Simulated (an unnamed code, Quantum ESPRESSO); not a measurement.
# The work function of Rh(111), 5 layers, one monolayer of H on hcp sites, level by level, part 2 of 7

How much energy does it take to lift an electron out of Rh(111), 5 layers, one monolayer of H on hcp sites, and how far do the settings matter?

Quantum ESPRESSO 7.5; plane-wave DFT, PBE, GBRV ultrasoft pseudopotentials; geometry and cross-check by the unnamed code with PAW datasets.

So far. Step 2 (Relaxation with the unnamed code): The relaxation lowers the energy by 23 meV an atom. Held were the atoms numbered 1, 2 and 3; the forces quoted are those on the free ones.

**3. Self-consistent run**

The two faces differ, so the slab has a dipole. tefield with eamp = 0 and dipfield cancel the false field of the periodic images; the ramp (emaxpos, eopreg) must lie in the vacuum. pw.x drops all symmetry for this, which costs k-points.

Level of this step: plane-wave DFT, PBE, GBRV ultrasoft pseudopotentials (Quantum ESPRESSO 7.5).

File scf.in:

```
&control
  prefix = 'scf'
  outdir = './out'
  pseudo_dir = './pseudo'
  calculation = 'scf'
  tprnfor = .true.
  tefield = .true.
  dipfield = .true.
/
&system
  ibrav = 0
  nat = 6
  ntyp = 2
  ecutwfc = 40
  ecutrho = 200
  occupations = 'smearing'
  smearing = 'mv'
  degauss = 0.02
  edir = 3
  emaxpos = 0.97
  eopreg = 0.04
  eamp = 0.0
/
&electrons
  conv_thr = 1e-07
  mixing_beta = 0.4
  electron_maxstep = 120
  mixing_mode = 'local-TF'
/
ATOMIC_SPECIES
  Rh  102.9055  rh_pbe_v1.4.uspp.F.UPF
  H   1.0080  h_pbe_v1.4.uspp.F.UPF
CELL_PARAMETERS angstrom
  2.68700576847903 -0.00000000002887 0.00000000000000
  1.34350288426451 2.32701525560373 0.00000000000000
  0.00000000000000 0.00000000000000 27.77572409170000
ATOMIC_POSITIONS crystal
  Rh  0.666666666667 0.666666666667 0.298822092700
  Rh  -0.000000000000 -0.000000000000 0.377809449300
  Rh  0.333333333333 0.333333333333 0.456796805900
  Rh  0.666666666667 0.666666666667 0.536374521424
  Rh  -0.000000000000 -0.000000000000 0.617852321249
  H   0.666666666667 0.666666666667 0.652777023911
K_POINTS automatic
  12 12 1 0 0 0
```

Started as:

```console
$ OMP_NUM_THREADS=1 mpirun -n 4 pw.x -nk 4 -in scf.in > scf.out
```

Output:

```text
Program PWSCF v.7.5 starts
[citation notice left out]

     Parallel version (MPI & OpenMP), running on       4 processor cores
     Number of MPI processes:                 4
     Threads/MPI process:                     1

     MPI processes distributed on     1 nodes
[...]
Current dimensions of program PWSCF are:
     Max number of different atomic species (ntypx) = 10
     Max number of k-points (npk) =  40000
     Max angular momentum in pseudopotentials (lmaxx) =  4
     Presently no symmetry can be used with electric field

     K-points division:     npool     =       4
     Subspace diagonalization in iterative solution of the eigenvalue problem:
     a serial algorithm will be used

     G-vector sticks info
     --------------------
     sticks:   dense  smooth     PW     G-vecs:    dense   smooth      PW
     Sum         361     283     97                56109    39961    8117

     Using Slab Decomposition

     bravais-lattice index     =            0
     lattice parameter (alat)  =       5.0777  a.u.
     unit-cell volume          =    1172.0060 (a.u.)^3
     number of atoms/cell      =            6
     number of atomic types    =            2
     number of electrons       =        76.00
     number of Kohn-Sham states=           46
     kinetic-energy cutoff     =      40.0000  Ry
     charge density cutoff     =     200.0000  Ry
     scf convergence threshold =      1.0E-07
     mixing beta               =       0.4000
     number of iterations used =            8  local-TF  mixing
     Exchange-correlation=  SLA  PW   PBX  PBC
                           (   1   4   3   4   0   0   0)

     celldm(1)=   5.077705  celldm(2)=   0.000000  celldm(3)=   0.000000
     celldm(4)=   0.000000  celldm(5)=   0.000000  celldm(6)=   0.000000

     crystal axes: (cart. coord. in units of alat)
               a(1) = (   1.000000  -0.000000   0.000000 )
               a(2) = (   0.500000   0.866025   0.000000 )
               a(3) = (   0.000000   0.000000  10.337054 )

     reciprocal axes: (cart. coord. in units 2 pi/alat)
               b(1) = (  1.000000 -0.577350  0.000000 )
               b(2) = (  0.000000  1.154701 -0.000000 )
               b(3) = ( -0.000000  0.000000  0.096739 )

     PseudoPot. # 1 for Rh read from file:
     ./pseudo/rh_pbe_v1.4.uspp.F.UPF
     Pseudo is Ultrasoft + core correction, Zval = 15.0
     Generated by new atomic code, or converted to UPF format
     Using radial grid of  969 points,  7 beta functions with:
                l(1) =   0
                l(2) =   0
                l(3) =   1
                l(4) =   1
                l(5) =   2
                l(6) =   2
                l(7) =   2
     Q(r) pseudized with  8 coefficients,  rinner =    1.200   1.200   1.200
                                                       1.200   1.200

     PseudoPot. # 2 for H  read from file:
     ./pseudo/h_pbe_v1.4.uspp.F.UPF
     Pseudo is Ultrasoft, Zval =  1.0
     Generated by new atomic code, or converted to UPF format
     Using radial grid of  615 points,  2 beta functions with:
                l(1) =   0
                l(2) =   0
     Q(r) pseudized with  8 coefficients,  rinner =    0.700

     atomic species   valence    mass     pseudopotential
     Rh               15.00   102.90550     Rh( 1.00)
     H                 1.00     1.00800     H ( 1.00)

     No symmetry found

   Cartesian axes

     site n.     atom                  positions (alat units)
         1        Rh     tau(   1) = (   1.0000000   0.5773503   3.0889401  )
         2        Rh     tau(   2) = (   0.0000000   0.0000000   3.9054367  )
         3        Rh     tau(   3) = (   0.5000000   0.2886751   4.7219333  )
         4        Rh     tau(   4) = (   1.0000000   0.5773503   5.5445325  )
         5        Rh     tau(   5) = (   0.0000000   0.0000000   6.3867729  )
         6        H      tau(   6) = (   1.0000000   0.5773503   6.7477914  )

     number of k points=    74  Marzari-Vanderbilt smearing, width (Ry)=  0.0200
                       cart. coord. in units 2pi/alat
        k(    1) = (   0.0000000   0.0000000   0.0000000), wk =   0.0138889
        k(    2) = (   0.0000000   0.0962250   0.0000000), wk =   0.0277778
        k(    3) = (   0.0000000   0.1924501   0.0000000), wk =   0.0277778
        k(    4) = (   0.0000000   0.2886751   0.0000000), wk =   0.0277778
        k(    5) = (   0.0000000   0.3849002   0.0000000), wk =   0.0277778
        k(    6) = (   0.0000000   0.4811252   0.0000000), wk =   0.0277778
        k(    7) = (  -0.0000000  -0.5773503   0.0000000), wk =   0.0138889
        k(    8) = (   0.0833333  -0.0481125   0.0000000), wk =   0.0277778
        k(    9) = (   0.0833333   0.0481125   0.0000000), wk =   0.0277778
        k(   10) = (   0.0833333   0.1443376   0.0000000), wk =   0.0277778
[...]
k(   74) = (  -0.5000000  -0.2886751   0.0000000), wk =   0.0138889

     Dense  grid:    56109 G-vectors     FFT dimensions: (  24,  24, 240)

     Smooth grid:    39961 G-vectors     FFT dimensions: (  24,  24, 216)

     Initial potential from superposition of free atoms

     starting charge      73.4995, renormalised to      76.0000

     negative rho (up, down):  3.011E-01 0.000E+00

     Adding external electric field

     Computed dipole along edir(3) :
        Dipole               -0.3486 Ry au,         -0.8859 Debye
        Dipole field         -0.0037 Ry au,

        Potential amp.        0.3766 Ry
        Total length         50.3890 bohr

     Starting wfcs are   61 randomized atomic wfcs

     Self-consistent Calculation

     iteration #  1     ecut=    40.00 Ry     beta= 0.40
     Davidson diagonalization with overlap
     ethr =  1.00E-02,  avg # of iterations =  3.8

     negative rho (up, down):  3.052E-01 0.000E+00

     Adding external electric field

     Computed dipole along edir(3) :
        Dipole               -0.2750 Ry au,         -0.6991 Debye
        Dipole field         -0.0029 Ry au,

        Potential amp.        0.2972 Ry
        Total length         50.3890 bohr

     total energy              =    -856.56475592 Ry
     estimated scf accuracy    <     108.88362905 Ry

     iteration #  2     ecut=    40.00 Ry     beta= 0.40
[...]
total energy              =    -857.08800441 Ry
     estimated scf accuracy    <       0.00022241 Ry

     iteration # 17     ecut=    40.00 Ry     beta= 0.40
[...]
negative rho (up, down):  3.075E-01 0.000E+00

[...]
Dipole               -0.0012 Ry au,         -0.0032 Debye
[...]
total energy              =    -857.08797145 Ry
     estimated scf accuracy    <       0.00004880 Ry

     iteration # 18     ecut=    40.00 Ry     beta= 0.40
[...]
negative rho (up, down):  3.075E-01 0.000E+00

[...]
Dipole               -0.0029 Ry au,         -0.0074 Debye
[...]
total energy              =    -857.08797021 Ry
     estimated scf accuracy    <       0.00045394 Ry

     iteration # 19     ecut=    40.00 Ry     beta= 0.40
[...]
negative rho (up, down):  3.074E-01 0.000E+00

[...]
Dipole               -0.0019 Ry au,         -0.0047 Debye
[...]
total energy              =    -857.08797183 Ry
     estimated scf accuracy    <       0.00001536 Ry

     iteration # 20     ecut=    40.00 Ry     beta= 0.40
[...]
negative rho (up, down):  3.074E-01 0.000E+00

[...]
Dipole               -0.0009 Ry au,         -0.0023 Debye
[...]
total energy              =    -857.08797193 Ry
     estimated scf accuracy    <       0.00000339 Ry

     iteration # 21     ecut=    40.00 Ry     beta= 0.40
[...]
negative rho (up, down):  3.074E-01 0.000E+00

[...]
Dipole               -0.0009 Ry au,         -0.0022 Debye
[...]
total energy              =    -857.08797195 Ry
     estimated scf accuracy    <       0.00000054 Ry

     iteration # 22     ecut=    40.00 Ry     beta= 0.40
[...]
negative rho (up, down):  3.074E-01 0.000E+00

[...]
Dipole               -0.0010 Ry au,         -0.0025 Debye
[...]
total energy              =    -857.08797196 Ry
     estimated scf accuracy    <       0.00000010 Ry

     iteration # 23     ecut=    40.00 Ry     beta= 0.40
[...]
negative rho (up, down):  3.074E-01 0.000E+00

[...]
Dipole               -0.0021 Ry au,         -0.0052 Debye
[...]
End of self-consistent calculation

          k = 0.0000 0.0000 0.0000 (  4977 PWs)   bands (ev):

   -41.5986 -41.3218 -41.0948 -41.0348 -41.0348 -40.9852 -40.9852 -40.9072
   -40.9072 -40.8084 -40.8084 -40.7385 -40.6688 -40.5961 -40.5961  -2.8154
    -1.9916  -0.9819  -0.5810  -0.2205   2.0071   2.2172   2.3483   2.4101
     2.4101   2.5299   2.5299   2.6341   2.6341   2.7706   2.7706   2.9704
     3.0352   3.0352   4.4318   4.4318   4.5496   4.5496   4.5827   4.9408
     4.9408   5.5027   5.5027   5.8988   5.8988   6.2096

          k = 0.0000 0.0962 0.0000 (  4925 PWs)   bands (ev):

   -41.5865 -41.3199 -41.1061 -41.0665 -41.0456 -41.0173 -40.9935 -40.9451
   -40.9160 -40.8471 -40.8172 -40.7337 -40.6662 -40.6326 -40.6050  -2.5976
    -1.7603  -0.7609  -0.3744  -0.0007   1.8556   2.0529   2.1977   2.3224
     2.4829   2.5497   2.5883   2.6601   2.6684   2.8116   2.8350   2.9434
     3.0253   3.1985   3.8414   4.2457   4.2466   4.5849   4.6116   4.8756
     4.9464   5.3744   5.5081   5.9132   6.3735   7.4651

          k = 0.0000 0.1925 0.0000 (  4951 PWs)   bands (ev):

   -41.5539 -41.3258 -41.1798 -41.1344 -41.0852 -41.0751 -41.0325 -41.0166
   -40.9471 -40.9401 -40.8414 -40.7353 -40.7241 -40.6562 -40.6294  -2.0269
    -1.1483  -0.2366   0.1193   0.5271   1.4550   1.6120   1.8490   1.9229
     2.1522   2.5212   2.6178   2.8262   2.9315   3.0493   3.0909   3.1176
     3.3185   3.4038   3.6222   3.8633   4.0886   4.2313   4.5513   4.9373
     4.9532   5.5134   5.9472   6.0827   7.5568   8.9928

          k = 0.0000 0.2887 0.0000 (  4999 PWs)   bands (ev):

   -41.5153 -41.3868 -41.2943 -41.2308 -41.1766 -41.1171 -41.1143 -41.0487
   -41.0356 -40.9729 -40.8744 -40.8671 -40.7138 -40.6627 -40.6472  -1.4159
    -0.4636   0.0593   0.3334   0.7870   0.9134   1.3364   1.4802   1.8453
     1.9841   2.4149   2.6021   2.8699   2.9981   3.1986   3.4292   3.5818
     3.8179   3.9122   4.0648   4.2743   4.3310   4.4839   4.7586   5.0471
     5.3227   5.5139   5.9846   6.8863   8.7439  10.4842

          k = 0.0000 0.3849 0.0000 (  5011 PWs)   bands (ev):

   -41.5198 -41.4999 -41.3938 -41.3222 -41.2713 -41.1860 -41.1529 -41.0811
   -41.0604 -41.0055 -40.9873 -40.9071 -40.7043 -40.6957 -40.6386  -1.2127
    -0.2174  -0.1387   0.1724   0.2860   0.6863   0.9027   1.2446   1.8591
     2.3556   2.6101   2.8246   2.8801   3.1894   3.5085   3.8509   4.2257
     4.3779   4.7729   4.8858   5.0876   5.1696   5.2549   5.4074   5.4766
     5.6366   5.8774   6.0351   7.7272   9.8683  11.8615

          k = 0.0000 0.4811 0.0000 (  5013 PWs)   bands (ev):

   -41.6033 -41.5699 -41.4751 -41.3758 -41.3173 -41.2125 -41.1807 -41.1049
   -41.0794 -41.0523 -41.0292 -40.9309 -40.7197 -40.6975 -40.6328  -1.3123
    -0.4381  -0.3084  -0.1267   0.0764   0.4607   0.5890   1.0484   1.7604
     2.2565   2.6609   3.0227   3.2991   3.3977   4.1026   4.2492   4.4383
     5.1204   5.4265   5.7017   5.7638   5.7876   5.9094   6.0088   6.1168
     6.2894   6.7738   7.3453   8.5857  10.5900  12.2637

[...]
the Fermi energy is     5.4554 ev

!    total energy              =    -857.08797194 Ry
     estimated scf accuracy    <       0.00000004 Ry
     smearing contrib. (-TS)   =       0.00133079 Ry
     internal energy E=F+TS    =    -857.08930273 Ry

     The total energy is F=E-TS. E is the sum of the following terms:
     one-electron contribution =  -10423.51628217 Ry
     hartree contribution      =    5236.83496375 Ry
     xc contribution           =    -150.37261625 Ry
     ewald contribution        =    4479.96463191 Ry
     electric field correction =       0.00000005 Ry

     convergence has been achieved in  23 iterations

     negative rho (up, down):  3.074E-01 0.000E+00

     Forces acting on atoms (cartesian axes, Ry/au):

     atom    1 type  1   force =    -0.00000001    0.00000001    0.00322702
     atom    2 type  1   force =    -0.00000000    0.00000000   -0.00675117
     atom    3 type  1   force =     0.00000001    0.00000000    0.00360618
     atom    4 type  1   force =     0.00000001   -0.00000003    0.00046112
     atom    5 type  1   force =     0.00000002    0.00000002   -0.00071028
     atom    6 type  2   force =    -0.00000002    0.00000000    0.00016714

     Total force =     0.008351     Total SCF correction =     0.001705
     SCF correction compared to forces is large: reduce conv_thr to get better values

[...]
=------------------------------------------------------------------------------=
   JOB DONE.
=------------------------------------------------------------------------------=
[key lines of the parts left out:]
Dipole field         -0.0000 Ry au,
```

Numbers from this step:

| Item | Value |
| --- | --- |
| free energy | -11661.2759 eV |
| Fermi energy | 5.455 eV |
| dipole along the normal | -0.001083 e·Å |

The run needed 23 iterations to bring the estimated error under 1e-07 Ry; the largest force on any atom, held or free, is 0.17 eV/Å.

**4. Potential by pp.x**

plot_num = 11 writes the bare and Hartree potential. It leaves out exchange and correlation, which fade slowly, so it flattens close to the surface.

File pot.in:

```
&inputpp
  prefix = 'scf'
  outdir = './out'
  filplot = 'pot.dat'
  plot_num = 11
/
```

Started as:

```console
$ OMP_NUM_THREADS=1 mpirun -n 4 pp.x -in pot.in > pot.out
```

Output:

```text
[banner, memory and clock lines left out]
Program POST-PROC v.7.5 starts

          URL

     ./out/scf.save/

     IMPORTANT: XC functional enforced from input :
     Exchange-correlation= PBE
                           (   1   4   3   4   0   0   0)
     Any further DFT definition will be discarded
     Please, verify this is what you really want

     negative rho (up, down):  3.074E-01 0.000E+00

     Adding external electric field

     Computed dipole along edir(3) :
        Dipole               -0.0021 Ry au,         -0.0052 Debye
        Dipole field         -0.0000 Ry au,

        Potential amp.        0.0022 Ry
        Total length         50.3890 bohr

     Calling punch_plot, plot_num =  11

     Adding external electric field

     Computed dipole along edir(3) :
        Dipole               -0.0021 Ry au,         -0.0052 Debye
        Dipole field         -0.0000 Ry au,

        Potential amp.        0.0022 Ry
        Total length         50.3890 bohr

     Writing data to file  pot.dat
     Message from routine chdens:
     namelist plot not found or invalid, exiting
```

Numbers from this step:

| Item | Value |
| --- | --- |
| work function of the upper face | 5.197 eV |
| slope of the potential above | 5.12e-5 eV/Å |
| upper vacuum line continued to the top atoms, over the Fermi level | 5.197 eV |
| work function of the lower face | 5.165 eV |
| slope of the potential below | -1.63e-4 eV/Å |
| lower vacuum line continued to the bottom atoms, over the Fermi level | 5.164 eV |

The potential energy, planar mean oscillates, so the rows of the table below give means over windows of 2.2 Å about each position, cut where the curve ends. Its maxima inside the range that stand out by 2 % of the span (Å: eV): 9.4: -0.622, 11.6: -0.835, 13.8: -0.661, 16.1: -0.136. Its minima: 8.3: -18.9, 10.5: -19.1, 12.7: -19.1, 14.9: -19.1, 17.1: -19.2.

Electrostatic potential energy of an electron, with the sawtooth; zero at the Fermi level. The potential energy, planar mean by z; means over each step:

| z (Å) | potential energy, planar mean (eV) |
| --- | --- |
| 1.10 | 5.17 |
| 3.30 | 5.17 |
| 5.50 | 5.05 |
| 7.70 | -7.29 |
| 9.90 | -9.91 |
| 12.10 | -10.0 |
| 14.30 | -9.84 |
| 16.50 | -9.44 |
| 18.70 | 0.631 |
| 20.90 | 5.19 |
| 23.10 | 5.20 |
| 25.30 | 5.20 |
| 27.50 | 5.19 |

Electrostatic potential energy in the ca plane at fractional y = 0.667, with atoms of Rh and H within 0.2 Å of it. With pseudopotentials it is smooth inside the atoms' cores, unlike the true potential.

Ten even steps from '0' (-36 eV) to '9' (5 eV), each cell a mean:
```
87678988778862013788777889999999999999999999
88889998888840001688887469999999999999999999
88889999888830000589886248999999999999999999
88888998888850001688887679999999999999999999
87668887667874125887667899999999999999999999
75346875346887678886335899999999999999999999
74236874236888888985325899999999999999999999
75347886447887567886446899999999999999999999
```
Columns run along c (16.0 Å, from fractional 0.35 to 0.92 of the cell; values clipped at the 3rd and 97th percentile), rows up along a (2.7 Å). Atoms in or near the plane, at fractional coordinates: Rh at (0.54, 0.67), H at (0.65, 0.67).

The vacuum is flat to 0.2 meV/Å, so its level is well defined. Inside the slab the curve depends on the local part of the pseudopotentials; only the vacuum level has a meaning of its own.

**5. Planar and running averages**

A running mean over one period damps the atomic wiggles and leaves the mean of this pseudopotential's potential.

File avg.in:

```
1
pot.dat
1.0
506
3
4.1459287696
```

Started as:

```console
$ OMP_NUM_THREADS=1 average.x < avg.in > avg.out
```

Output:

```text
[banner, memory and clock lines left out]
Program AVERAGE v.7.5 starts

          URL

     Reading header from file  pot.dat
     Reading data from file  pot.dat
     Output written to file avg.dat

[...]
```

Numbers from this step:

| Quantity | Value |
| --- | --- |
| average.x's running mean inside the slab, on the run's own zero | -4.551 eV |
| mean potential by an exact Fourier window inside the slab, on the run's own zero | -4.551 eV |

The potential energy (planar mean) oscillates, so the rows of the table below give means over windows of 2.2 Å about each position, cut where the curve ends. Its maxima inside the range that stand out by 2 % of the span (Å: eV): 9.4: -0.614, 11.6: -0.827, 13.8: -0.653, 16.0: -0.0620. Its minima: 8.3: -18.9, 10.5: -19.2, 12.7: -19.1, 14.9: -19.1, 17.2: -19.2.

Electrostatic potential energy of an electron, with the sawtooth; zero at the Fermi level; window 2.1939 Å. Table of potential energy by z; means over each step:

| z (Å) | planar mean (eV) | running mean (eV) |
| --- | --- | --- |
| 1.10 | 5.17 | 5.17 |
| 3.30 | 5.17 | 5.16 |
| 5.50 | 5.05 | 4.80 |
| 7.70 | -7.28 | -5.66 |
| 9.90 | -9.92 | -9.91 |
| 12.10 | -10.00 | -9.99 |
| 14.30 | -9.85 | -9.81 |
| 16.50 | -9.44 | -9.61 |
| 18.70 | 0.638 | -0.606 |
| 20.90 | 5.19 | 5.16 |
| 23.10 | 5.20 | 5.20 |
| 25.30 | 5.20 | 5.20 |
| 27.50 | 5.19 | 5.19 |

Where the running mean is not flat inside, average.x's window, rounded to the grid, doesn't match the spacings there.

(Part 2 of 7 ends here.)

[Logs are printed without paths, hosts, clocks, repeated set-up lines and the standing remarks that a program may print on its own settings, such as how far it seeks lower states.]

[Hosts, paths, dates, database ids (printed as entryN), source tags and the programs' standing remarks are cut or masked in the printed files.]

[Maps of the electrostatic potential energy from the unnamed code leave out the sawtooth potential of an applied field or a dipole correction, so their vacuum need not be flat; planar profiles and work functions include it.]
